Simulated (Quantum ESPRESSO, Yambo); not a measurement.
# A GW chain in Yambo: WSeS (2H monolayer (Janus)), part 2 of 3

How does a plane-wave GW calculation on WSeS (2H monolayer (Janus)) run from the first input to the gap?

Quantum ESPRESSO 7.5 and Yambo 5.3.0; PBE and many-body steps on it, plane waves. Known limits of the many-body steps: not at the basis limit; no spin-orbit coupling.

So far. Step 2 (Ground state): The gap is direct, at (0.333, 0.333, 0.000). Step 3 (Bands along the symmetry lines): The gap is 1.695 eV, as in the run before at this level.

## (4) Empty states on the mesh, 6×6×1 mesh, 90 bands

Level of this step: DFT, PBE, plane waves, norm-conserving pseudopotentials (Quantum ESPRESSO).

The sums over transitions need many empty states on a uniform mesh; this step solves for them.

Contents of pw.in:

```
&control
  calculation = 'nscf'
  prefix = 'x'
  outdir = 'o'
  pseudo_dir = 'pseudo'
/
&system
  ibrav = 0
  nat = 3
  ntyp = 3
  ecutwfc = 104.0
  nbnd = 90
  force_symmorphic = .true.
/
&electrons
  conv_thr = 1e-9
  electron_maxstep = 80
  diago_full_acc = .true.
  diago_thr_init = 5e-6
/
ATOMIC_SPECIES
  W 183.84 W.upf
  S 32.06 S.upf
  Se 78.971 Se.upf
CELL_PARAMETERS angstrom
  3.2527569928 -0.0000000002 0.0000000000
  -1.6263784962 2.8169701882 0.0000000000
  0.0000000000 0.0000000000 16.0000000000
ATOMIC_POSITIONS crystal
  W 0.3333333333 0.6666666667 0.5036943761
  S 0.6666666667 0.3333333333 0.5997470184
  Se 0.6666666667 0.3333333333 0.3965586055
K_POINTS automatic
  6 6 1 0 0 0
```

On the command line:

```bash
> OMP_NUM_THREADS=1 mpirun -n 4 pw.x -nk 4 -in pw.in > pw.out
```

What it wrote:

```text
[banner, memory and clock lines left out]
Program PWSCF v.7.5 starts

     Atomic positions and unit cell read from directory:
     o/x.save/

     Message from routine setup:
     using ibrav=0 with symmetry is DISCOURAGED, use correct ibrav instead

     G-vector sticks info

     bravais-lattice index     =            0
     lattice parameter (alat)  =       6.1468  a.u.
     unit-cell volume          =     989.3511 (a.u.)^3
     number of atoms/cell      =            3
     number of atomic types    =            3
     number of electrons       =        44.00
     number of Kohn-Sham states=           90
     kinetic-energy cutoff     =     104.0000  Ry
     charge density cutoff     =     416.0000  Ry
     Exchange-correlation= PBE
                           (   1   4   3   4   0   0   0)

     celldm(1)=   6.146820  celldm(2)=   0.000000  celldm(3)=   0.000000
     celldm(4)=   0.000000  celldm(5)=   0.000000  celldm(6)=   0.000000

     crystal axes: (cart. coord. in units of alat)
               a(1) = (   1.000000  -0.000000   0.000000 )
               a(2) = (  -0.500000   0.866025   0.000000 )
               a(3) = (   0.000000   0.000000   4.918904 )

     reciprocal axes: (cart. coord. in units 2 pi/alat)
               b(1) = (  1.000000  0.577350 -0.000000 )
               b(2) = (  0.000000  1.154701 -0.000000 )
               b(3) = ( -0.000000 -0.000000  0.203297 )
     Pseudo is Norm-conserving + core correction, Zval = 14.0
     Generated using ONCVPSP code by D. R. Hamann
     Using radial grid of 1396 points,  8 beta functions with:
     Pseudo is Norm-conserving + core correction, Zval =  6.0
     Generated using ONCVPSP code by D. R. Hamann
     Using radial grid of 1146 points,  6 beta functions with:
     Pseudo is Norm-conserving + core correction, Zval = 24.0
     Generated using ONCVPSP code by D. R. Hamann
     Using radial grid of 1214 points,  6 beta functions with:
     W                14.00   183.84000     W ( 1.00)
     S                 6.00    32.06000     S ( 1.00)
     Se               24.00    78.97100     Se( 1.00)

      6 Sym. Ops. (no inversion) found

   Cartesian axes

     site n.     atom                  positions (alat units)
         1        W      tau(   1) = (  -0.0000000   0.5773503   2.4776244  )
         2        S      tau(   2) = (   0.5000000   0.2886751   2.9500981  )
         3        Se     tau(   3) = (   0.5000000   0.2886751   1.9506338  )

     number of k points=     7
                       cart. coord. in units 2pi/alat
        k(    1) = (   0.0000000   0.0000000   0.0000000), wk =   0.0555556
        k(    2) = (   0.0000000   0.1924501   0.0000000), wk =   0.3333333
        k(    3) = (   0.0000000   0.3849002   0.0000000), wk =   0.3333333
        k(    4) = (  -0.0000000  -0.5773503   0.0000000), wk =   0.1666667
        k(    5) = (   0.1666667   0.2886751   0.0000000), wk =   0.3333333
        k(    6) = (   0.1666667   0.4811252   0.0000000), wk =   0.6666667
        k(    7) = (   0.3333333   0.5773503   0.0000000), wk =   0.1111111

     Dense  grid:   141497 G-vectors     FFT dimensions: (  40,  40, 200)

     The potential is recalculated from file :
     o/x.save/charge-density

     Starting wfcs are   27 randomized atomic wfcs +   63 random wfcs

     Band Structure Calculation

     End of band structure calculation

          k = 0.0000 0.0000 0.0000 ( 17583 PWs)   bands (ev):

  -206.3350-145.8336-145.8336-145.7891 -72.5245 -46.0288 -46.0288 -45.9901
   -45.9901 -45.9763 -36.7494 -36.6165 -36.6165 -13.1996 -11.7206  -4.6531
    -1.1558  -1.1558  -0.6773   0.2607   0.2607   1.4630   4.4249   4.4249
     4.6612   4.6612   5.8023   6.6159   6.7173   7.9296   9.6832   9.9977
[...]
32.5724  32.9403

          k = 0.0000 0.1925 0.0000 ( 17645 PWs)   bands (ev):

  -206.3350-145.8337-145.8337-145.7891 -72.5216 -46.0288 -46.0275 -45.9906
[...]
33.5366  33.6195

          k = 0.0000 0.3849 0.0000 ( 17727 PWs)   bands (ev):

  -206.3350-145.8337-145.8337-145.7891 -72.5156 -46.0289 -46.0250 -45.9916
[...]
29.4069  29.5719  29.6952  30.4733  30.5514  30.9267  31.3238  32.1047
    32.1913  32.5606  33.3258  33.3454  33.9997  34.0631  34.0933  34.4371
    34.6096  35.1564

          k =-0.0000-0.5774 0.0000 ( 17688 PWs)   bands (ev):

     [... further k-points ...]

     highest occupied, lowest unoccupied level (ev):     1.5289    3.2242

     XML data file, pseudopotentials, collected wavefunctions
```

The job ended after 24 s (4 MPI ranks of Arm Neoverse V2, shared host; peak memory 0.93 GiB; 97 s of CPU time).

This step gave:

| Item | Value |
| --- | --- |
| gap | 1.695 eV |
| k of the valence top | 0.3333, 0.3333, 0 |
| k of the conduction bottom | 0.3333, 0.3333, 0 |
| least direct gap | 1.695 eV |
| k points computed | 7 |
| lowest point of the top converged band, above the valence top | 31.41 eV |

On this mesh the gap is 1.695 eV.

## (5) Conversion and set-up

This step: Yambo 5.3.0; conversion and set-up on PBE, plane waves, norm-conserving pseudopotentials.

The states are converted to the many-body program's format and the q mesh is built.

On the command line:

```bash
> (cd o/x.save; p2y > p2y.log; mv SAVE ../..); yambo > setup.log
```

What it wrote:

```text
 Yambo, version 5.3.0

 [02] CORE Variables Setup
 =========================

  [02.01] Unit cells
  ==================

  Cell kind             :  HCP
  Atoms in the cell     :  W  S  Se
  number of W  atoms    :  1
  number of S  atoms    :  1
  number of Se atoms    :  1

  List of atomic masses
  Mass of W     :  183.8400
  Mass of S     :  32.06000
  Mass of Se    :  78.97100

  List of atomic coordinates    : [cc]
  W1       : -0.55377E-10   3.5489       15.230      order 1
  S1       :   3.07341   1.77443  18.13372  order 2
  Se1       :   3.07341   1.77443  11.99019  order 3

  Alat factors          :   6.14682   5.32330  30.23562 [a.u.]
  Direct lattice volume :  989.3511 [a.u.]
  Direct lattice vectors:  A[ 1 ]  A[ 2 ]  A[ 3 ]
   A[ 1 ]:   1.0000     -0.70998E-10   0.0000      [iru]
    6.1468     -0.37795E-09   0.0000      [cc]
   A[ 2 ]: -0.500000  1.000000  0.000000  [iru]
  -3.073410  5.323302  0.000000  [cc]
   A[ 3 ]:  0.000000  0.000000  1.000000  [iru]
    0.00000   0.00000  30.23562  [cc]

  Recip. lattice volume :  0.250720 [a.u.]
  Recip. lattice vectors:  B[ 1 ]  B[ 2 ]  B[ 3 ]
   B[ 1 ]:  1.000000  0.500000  0.000000  [iku]
   1.022185  0.590159 -0.000000  [cc]
   B[ 2 ]:  0.70998E-10   1.0000       0.0000      [iku]
   0.72573E-10   1.1803      -0.0000      [cc]
   B[ 3 ]:  0.000000  0.000000  1.000000  [iku]
  -0.000000 -0.000000  0.207807  [cc]

  [02.02] Symmetries
  ==================

  Inversion symmetry    : yes
  Spatial inversion     : no
  Inversion index       :   7
  K-space Time-reversal : yes
  Magnetic symmetries   : no
  Time-reversal derived K-space symmetries:   7  12
  Group table correct   : yes
  Symmetries units      :  [cc]

   [S  1]:   1.0000     -0.12342E-26   0.0000      0.15362E-15   1.0000       0.0000       0.0000       0.0000       1.0000
   [S  2]: -0.500000  0.866025  0.000000 -0.866025 -0.500000  0.000000  0.000000  0.000000  1.000000
   [S  3]: -0.500000 -0.866025  0.000000  0.866025 -0.500000  0.000000  0.000000  0.000000  1.000000
   [S  4]:  -1.0000      0.12297E-09   0.0000      0.14200E-09   1.0000       0.0000       0.0000       0.0000       1.0000
   [S  5]:  0.500000  0.866025  0.000000  0.866025 -0.500000  0.000000  0.000000  0.000000  1.000000
   [S  6]:  0.500000 -0.866025  0.000000 -0.866025 -0.500000  0.000000  0.000000  0.000000  1.000000
   [S* 7]:  -1.0000      0.12342E-26  -0.0000     -0.15362E-15  -1.0000      -0.0000      -0.0000      -0.0000      -1.0000
   [S* 8]:  0.500000 -0.866025 -0.000000  0.866025  0.500000 -0.000000 -0.000000 -0.000000 -1.000000
   [S* 9]:  0.500000  0.866025 -0.000000 -0.866025  0.500000 -0.000000 -0.000000 -0.000000 -1.000000
   [S*10]:   1.0000     -0.12297E-09  -0.0000     -0.14200E-09  -1.0000      -0.0000      -0.0000      -0.0000      -1.0000
   [S*11]: -0.500000 -0.866025 -0.000000 -0.866025  0.500000 -0.000000 -0.000000 -0.000000 -1.000000
[...]
K/Q-points units:
  rlu = crystal or reduced units; cc = cartesian coordinates; iku = interal k-units

  K [1]          [rlu]:  0.000000  0.000000  0.000000
         WF components:  17583
  K [2]          [rlu]: -0.36617E-26  0.16667       0.0000
         WF components:  17645
  K [3]          [rlu]: -0.73233E-26  0.33333       0.0000
         WF components:  17727
  K [4]          [rlu]:  0.14324E-25 -0.50000       0.0000
         WF components:  17688
  K [5]          [rlu]:  0.166667  0.166667  0.000000
         WF components:  17730
  K [6]          [rlu]:  0.166667  0.333333  0.000000
         WF components:  17757
  K [7]          [rlu]:  0.333333  0.333333  0.000000
         WF components:  17778

  [02.05] Energies & Occupations
  ==============================

  [X] === General ===
  [X] Electronic Temperature                        :  0.000000  0.000000 [eV K]
  [X] Bosonic    Temperature                        :  0.000000  0.000000 [eV K]
  [X] Finite Temperature mode                       : no
  [X] El. density                                   :  0.30012E+24 [cm-3]
  [X] Fermi Level                                   :  1.528899 [eV]

  [X] === Gaps and Widths ===
  [X] Conduction Band Min                           :  1.695344 [eV]
  [X] Valence Band Max                              :  0.000000 [eV]
  [X] Filled Bands                                  :  22
  [X] Empty Bands                                   :   23   90
  [X] Direct Gap                                    :  1.695344 [eV]
  [X] Direct Gap localized at k                     :   7
  [X] Indirect Gap                                  :  1.695344 [eV]
  [X] Indirect Gap between kpts                     :   7   7
  [X] Last valence band width                       :  1.114245 [eV]
  [X] 1st conduction band width                     :  1.200663 [eV]

  E @ K [1]:  [eV]
  -207.8639 -147.3625 -147.3625 -147.3180  -74.0534  -47.5577  -47.5577  -47.5190
[...]
occ @ K [1]
[...]
E @ K [2]:  [eV]
[...]
occ @ K [2]
[...]
E @ K [3]:  [eV]
[...]
occ @ K [3]
[...]
E @ K [4]:  [eV]
[...]
occ @ K [4]
[...]
E @ K [5]:  [eV]
[...]
occ @ K [5]
[...]
E @ K [6]:  [eV]
[...]
occ @ K [6]
[...]
E @ K [7]:  [eV]
[...]
occ @ K [7]
[...]
0.000000  0.000000  0.000000  0.000000  0.000000  0.000000  0.000000  0.000000
   0.000000  0.000000  0.000000  0.000000  0.000000  0.000000  0.000000  0.000000

 [03] Transferred momenta grid and indexing
 ==========================================

 IBZ Q-points                                      :   7
 BZ  Q-points                                      :   36

 K/Q-points units:
 rlu = crystal or reduced units; cc = cartesian coordinates; iku = interal k-units

 Q [1]          [rlu]:  0.000000  0.000000  0.000000
 Q [2]          [rlu]:  0.29565E-16  0.16667       0.0000
 Q [3]          [rlu]:  0.59129E-16  0.33333       0.0000
 Q [4]          [rlu]: -0.88694E-16 -0.50000       0.0000
 Q [5]          [rlu]:  0.166667  0.166667  0.000000
 Q [6]          [rlu]:  0.166667  0.333333  0.000000
 Q [7]          [rlu]:  0.333333  0.333333  0.000000

  [03.01] X indexes
  =================

   [03.01.01] Sigma indexes
   ========================

 [06] Game Over & Game summary
```

Hardware: 1 MPI rank.

(Part 2 of 3 ends here.)

[Paths, hosts, dates, memory and timing lines, banners, echoed tables and standing remarks are left out of the program output.]

[Logs are printed without paths, hosts, clocks, repeated set-up lines and the standing remarks that a program may print on its own settings, such as how far it seeks lower states.]

[Runs of the session that timed out or met a known fault of the program may be left out.]

[Hosts, paths, dates, database ids (printed as entryN), source tags and the programs' standing remarks are cut or masked in the printed files.]
